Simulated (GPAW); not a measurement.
# Ge K-edge XANES of diamond-type (Si)₁₋ₓ(Ge)ₓ at x = 1

What does the Ge K edge look like in diamond-type (Si)₁₋ₓ(Ge)ₓ at x = 1?

Main program and level: GPAW 26.7.0; X-ray absorption from dipole matrix elements to empty bands, plane-wave PAW PBE.

This is a report of a sequence of runs, with most program output left out.

### Step 1. The starting structure

Symmetry: Fd-3m, No. 227, cubic system. The conventional cell has a = 5.658 Å, b = 5.658 Å, c = 5.658 Å, α = 90.00°, β = 90.00°, γ = 90.00°. Nearest to Ge lie 4 Ge at 2.45 Å. 16-atom diamond-type cell, 16 of 16 Si sites taken by Ge at random, lattice constants typed for the ends and interpolated (Vegard).

As a file:

```cif
data_structure
_symmetry_space_group_name_H-M 'P 1'
_symmetry_Int_Tables_number 1
_cell_length_a 8.0016
_cell_length_b 8.0016
_cell_length_c 8.0016
_cell_angle_alpha 60.000
_cell_angle_beta 60.000
_cell_angle_gamma 60.000
_cell_volume 362.26
loop_
_atom_site_label
_atom_site_type_symbol
_atom_site_fract_x
_atom_site_fract_y
_atom_site_fract_z
_atom_site_occupancy
Ge1 Ge 0.00000 0.00000 0.00000 1
Ge2 Ge 0.12500 0.12500 0.12500 1
Ge3 Ge 0.00000 0.00000 0.50000 1
Ge4 Ge 0.12500 0.12500 0.62500 1
Ge5 Ge 0.00000 0.50000 0.00000 1
Ge6 Ge 0.12500 0.62500 0.12500 1
Ge7 Ge 0.00000 0.50000 0.50000 1
Ge8 Ge 0.12500 0.62500 0.62500 1
Ge9 Ge 0.50000 0.00000 0.00000 1
Ge10 Ge 0.62500 0.12500 0.12500 1
Ge11 Ge 0.50000 0.00000 0.50000 1
Ge12 Ge 0.62500 0.12500 0.62500 1
Ge13 Ge 0.50000 0.50000 0.00000 1
Ge14 Ge 0.62500 0.62500 0.12500 1
Ge15 Ge 0.50000 0.50000 0.50000 1
Ge16 Ge 0.62500 0.62500 0.62500 1
```

### Step 2. The field without a hole

A plain self-consistent run shows whether there is a gap, which decides the set-up of the core-hole run.

The input, scf.py:

```python
import numpy as np
from ase import Atoms
from ase.parallel import parprint, paropen
from gpaw import GPAW, PW, FermiDirac, Mixer, MixerDif, setup_paths
from gpaw.test import gen
setup_paths.insert(0, '.')
gen('Ge', name='nch1s', xcname='PBE', corehole=(1, 0, 0), write_xml=True)
from gpaw.mpi import world
world.barrier()

atoms = Atoms('Ge16',
    cell=[[0, 5.658, 5.658],
     [5.658, 0, 5.658],
     [5.658, 5.658, 0]],
    scaled_positions=[[0, 0, 0],
     [0.125, 0.125, 0.125],
     [0, 0, 0.5],
     [0.125, 0.125, 0.625],
     [0, 0.5, 0],
     [0.125, 0.625, 0.125],
     [0, 0.5, 0.5],
     [0.125, 0.625, 0.625],
     [0.5, 0, 0],
     [0.625, 0.125, 0.125],
     [0.5, 0, 0.5],
     [0.625, 0.125, 0.625],
     [0.5, 0.5, 0],
     [0.625, 0.625, 0.125],
     [0.5, 0.5, 0.5],
     [0.625, 0.625, 0.625]],
    pbc=True)
atoms.calc = calc = GPAW(legacy_gpaw=True, mode=PW(400, force_complex_dtype=True), xc='PBE', setups={0: 'nch1s'},
    kpts={'size': (4, 4, 4), 'gamma': True}, occupations=FermiDirac(0.05),
    charge=0, mixer=Mixer(0.1, 5, 50), maxiter=150,
    convergence={'density': 0.0001, 'eigenstates': 1e-6}, txt='scf.txt')
energy = atoms.get_potential_energy() + calc.get_reference_energy()
ef = calc.get_fermi_level()
out = dict(energy=energy, fermi=ef, forces=atoms.get_forces().tolist())
parprint(f'all-electron energy {energy:.4f} eV, Fermi level {ef:.4f} eV')
ev = np.array([[calc.get_eigenvalues(k, s) for k in range(len(calc.get_ibz_k_points()))] for s in range(calc.get_number_of_spins())])
out['homo'], out['lumo'], out['counts'] = ev[ev < ef].max(), ev[ev > ef].min(), sorted(set((ev < ef).sum((0, 2)).tolist()))
out['filled'] = (ev[:, 0] < ef).sum(1).tolist()
import json
with paropen('out.json', 'w') as f:
    json.dump(out, f)
```

Launch:

```console
$ OMP_NUM_THREADS=1 mpirun -n 4 gpaw python scf.py
```

Run time: 17 s. Hardware: 4 MPI ranks of Arm Neoverse V2, shared host; peak memory 0.31 GiB; 66 s of CPU time.

The mesh shows a gap of only 0.09 eV, so the system is treated as a metal and the core electron is put at the Fermi level (neutral cell).

### Step 3. Reference energy of the cell

The photon energy needs a difference of total energies, so the cell and mesh of the coming hole run are first run without a hole.

Edit scf.py of step 2 so:

```diff
@@ -32,3 +32,3 @@
 atoms.calc = calc = GPAW(legacy_gpaw=True, mode=PW(400, force_complex_dtype=True), xc='PBE', setups={0: 'nch1s'},
-    kpts={'size': (4, 4, 4), 'gamma': True}, occupations=FermiDirac(0.05),
+    kpts={'size': (3, 3, 3), 'gamma': True}, occupations=FermiDirac(0.1),
     charge=0, mixer=Mixer(0.1, 5, 50), maxiter=150,
```

Run time: 12 s. Hardware: 4 MPI ranks; peak memory 0.3 GiB; 47 s of CPU time.

Reference energy: -913633.853 eV with the cores included.

### Step 4. Spectrum with XCH, Ge atom 1

The holes are 8.0 Å apart. In GPAW the data set carries the hole's charge, so charge=0 means a charged cell and charge=-1 a neutral one. The excited electron is kept in the cell, where it fills the lowest empty states and screens the hole. After the field has converged, empty bands are computed with the density fixed and the dipole matrix elements are summed.

The absorber has 4 Ge at 2.45 Å (tetrahedral).

The input, xas.py:

```python
import numpy as np
from ase import Atoms
from ase.parallel import parprint, paropen
from gpaw import GPAW, PW, FermiDirac, Mixer, MixerDif, setup_paths
from gpaw.test import gen
setup_paths.insert(0, '.')
gen('Ge', name='fch1s', xcname='PBE', corehole=(1, 0, 1), write_xml=True)
from gpaw.mpi import world
world.barrier()

atoms = Atoms('Ge16',
    cell=[[0, 5.658, 5.658],
     [5.658, 0, 5.658],
     [5.658, 5.658, 0]],
    scaled_positions=[[0, 0, 0],
     [0.125, 0.125, 0.125],
     [0, 0, 0.5],
     [0.125, 0.125, 0.625],
     [0, 0.5, 0],
     [0.125, 0.625, 0.125],
     [0, 0.5, 0.5],
     [0.125, 0.625, 0.625],
     [0.5, 0, 0],
     [0.625, 0.125, 0.125],
     [0.5, 0, 0.5],
     [0.625, 0.125, 0.625],
     [0.5, 0.5, 0],
     [0.625, 0.625, 0.125],
     [0.5, 0.5, 0.5],
     [0.625, 0.625, 0.625]],
    pbc=True)
atoms.calc = calc = GPAW(legacy_gpaw=True, mode=PW(400, force_complex_dtype=True), xc='PBE', setups={0: 'fch1s'},
    kpts={'size': (3, 3, 3), 'gamma': True}, occupations=FermiDirac(0.1),
    charge=-1, mixer=Mixer(0.1, 5, 50), maxiter=150,
    convergence={'density': 0.0001, 'eigenstates': 1e-6}, txt='scf.txt')
energy = atoms.get_potential_energy() + calc.get_reference_energy()
ef = calc.get_fermi_level()
out = dict(energy=energy, fermi=ef, forces=atoms.get_forces().tolist())
parprint(f'all-electron energy {energy:.4f} eV, Fermi level {ef:.4f} eV')
ev = np.array([[calc.get_eigenvalues(k, s) for k in range(len(calc.get_ibz_k_points()))] for s in range(calc.get_number_of_spins())])
out['homo'], out['lumo'], out['counts'] = ev[ev < ef].max(), ev[ev > ef].min(), sorted(set((ev < ef).sum((0, 2)).tolist()))
out['filled'] = (ev[:, 0] < ef).sum(1).tolist()

from ase.units import Ha
from gpaw.xas import dipole_matrix_elements
nb = int(calc.get_number_of_electrons() / 2) + 185
top, nb = nb, nb + 8 + nb // 12
nscf = calc.fixed_density(kpts={'size': (4, 4, 4), 'gamma': True}, nbands=nb,
    convergence={'bands': top, 'eigenstates': 5e-3}, maxiter=60, txt='nscf.txt')
cell = atoms.cell.array
ops = [cell.T @ U.T @ np.linalg.inv(cell.T) for U in nscf.wfs.kd.symmetry.op_scc]
E = np.arange(-6, 30, 0.1)
fwhm = np.interp(E, [4, 25], [1.96, 3.5])
Y, X, zero, highest = 0, 0, 1e9, 1e9
for spin in range(nscf.get_number_of_spins()):
    wfs = nscf.wfs
    mine = wfs.bd.get_slice()  # this rank's bands
    A = dipole_matrix_elements(wfs.setups[0])
    eps = np.zeros((wfs.kd.nibzkpts, nb))
    d = np.zeros((3, A.shape[1], wfs.kd.nibzkpts, nb), complex)
    for kpt in wfs.kpt_u:
        if kpt.s == spin and 0 in kpt.P_ani:
            eps[kpt.k, mine] = kpt.eps_n * Ha
            d[:, :, kpt.k, mine] = (kpt.weight * wfs.nspins / 2) ** 0.5 * np.inner(A, kpt.P_ani[0])
    world.sum(eps)
    world.sum(d)
    T = np.einsum('amkn,bmkn->abkn', d, d.conj()).real
    T = sum(np.einsum('ai,ijkn,bj->abkn', R, T, R) for R in ops) / len(ops)
    empty = eps > ef
    zero, highest = min(zero, eps[empty].min()), min(highest, eps[:, top - 1].min())
    lines = [(eps, T, empty)] if spin == 0 else lines + [(eps, T, empty)]
for eps, T, empty in lines:
    f = np.einsum('aakn->akn', T).reshape(3, -1)
    x = eps.ravel() - zero
    w = np.interp(x, E, fwhm) / 2.35482
    g = np.exp(-0.5 * ((E[:, None] - x) / w) ** 2) / (w * (2 * np.pi) ** 0.5)
    Y = Y + (f * empty.ravel()) @ g.T
    X = X + (f * ~empty.ravel()) @ g.T
out.update(E=E.round(2).tolist(), xas=Y.tolist(), xes=X.tolist(), zero=zero, valid=highest - zero, nk=len(eps), nb=nb)
for i in range(0, len(E), 10):
    parprint(f'{E[i]:7.2f}', *(f'{v:10.3e}' for v in Y[:, i]))
import json
with paropen('out.json', 'w') as f:
    json.dump(out, f)
```

Launch:

```console
$ OMP_NUM_THREADS=1 mpirun -n 4 gpaw python xas.py
```

It took 78 s on 4 MPI ranks; peak memory 0.46 GiB; 5.2 min of CPU time.

The Ge K spectrum, Ge atom 1, excited-electron core hole (neutral cell) (energy from the lowest empty level; intensity scaled to a mean of 1 over the first 20 eV):

| E (eV) | intensity |
| --- | --- |
| -2.0 | 0.02 |
| -1.5 | 0.07 |
| -1.0 | 0.20 |
| -0.5 | 0.46 |
| 0.0 | 0.78 |
| 0.5 | 1.06 |
| 1.0 | 1.22 |
| 1.5 | 1.29 |
| 2.0 | 1.37 |
| 2.5 | 1.50 |
| 3.0 | 1.61 |
| 3.5 | 1.60 |
| 4.0 | 1.45 |
| 4.5 | 1.25 |
| 5.0 | 1.12 |
| 5.5 | 1.09 |
| 6.0 | 1.09 |
| 6.5 | 1.07 |
| 7.0 | 1.02 |
| 7.5 | 0.99 |
| 8.0 | 1.00 |
| 8.5 | 1.05 |
| 9.0 | 1.09 |
| 9.5 | 1.12 |
| 10.0 | 1.12 |
| 10.5 | 1.10 |
| 11.0 | 1.06 |
| 11.5 | 0.99 |
| 12.0 | 0.91 |
| 12.5 | 0.83 |
| 13.0 | 0.76 |
| 13.5 | 0.69 |
| 14.0 | 0.64 |
| 14.5 | 0.62 |
| 15.0 | 0.61 |
| 15.5 | 0.64 |
| 16.0 | 0.69 |
| 16.5 | 0.75 |
| 17.0 | 0.79 |
| 17.5 | 0.81 |
| 18.0 | 0.80 |
| 18.5 | 0.77 |
| 19.0 | 0.76 |
| 19.5 | 0.76 |
| 20.0 | 0.77 |
| 20.5 | 0.80 |
| 21.0 | 0.81 |
| 21.5 | 0.81 |
| 22.0 | 0.80 |
| 22.5 | 0.80 |
| 23.0 | 0.80 |
| 23.5 | 0.83 |
| 24.0 | 0.87 |
| 24.5 | 0.91 |
| 25.0 | 0.95 |
| 25.5 | 0.97 |
| 26.0 | 0.96 |

Main maxima below 25 eV (height): 3.2 eV (1.63), 9.8 eV (1.12) and 17.4 eV (0.81). A K edge sees empty p states on the absorber.

The energy difference (zero at 11138 eV) isn't read as a photon energy: for so heavy an absorber the terms left out (the hole's spin, the functional's error) amount to tens of eV or more.

### Step 5. Summary of results

```json
{"absorber and edge": "Ge K, atom 1 of the ground-state input (counted from 1)", "surroundings": "4 Ge at 2.45 Å (tetrahedral)", "highest intensity below 24 eV": "3.2 eV above the zero, height 1.63"}
```

**Reading.** The Ge K edge of atom 1, with 4 Ge at 2.45 Å (tetrahedral), has its highest intensity of the first 24 eV at 3.2 eV above the zero, 1.6 times the mean level of the first 20 eV (Gaussian full width 1.96 eV up to 4 eV, rising linearly to 3.5 eV at 25 eV). The script folds with a Gaussian, whereas the core hole's own line is a Lorentzian, so the onset is too steep and the first peak too high. The unit cell's mesh shows no gap over 0.35 eV. That is right for a metallic compound; for a small-gap or correlated insulator it would be the fault of the functional or of the assumed magnetic order, and the hole would be screened too well.

[Logs are printed without paths, hosts, clocks, repeated set-up lines and the standing remarks that a program may print on its own settings, such as how far it seeks lower states.]

[Hosts, paths, dates, database ids (printed as entryN), source tags and the programs' standing remarks are cut or masked in the printed files.]

[Lists of maxima count a maximum above −3 eV only where it reaches 4 % of the highest in the window and stands out from its surroundings by 2 % of it (1.5 % where it reaches 55 %); shoulders and weaker maxima are passed over, and of the rest the first, up to two pre-edge ones and the few strongest are named.]
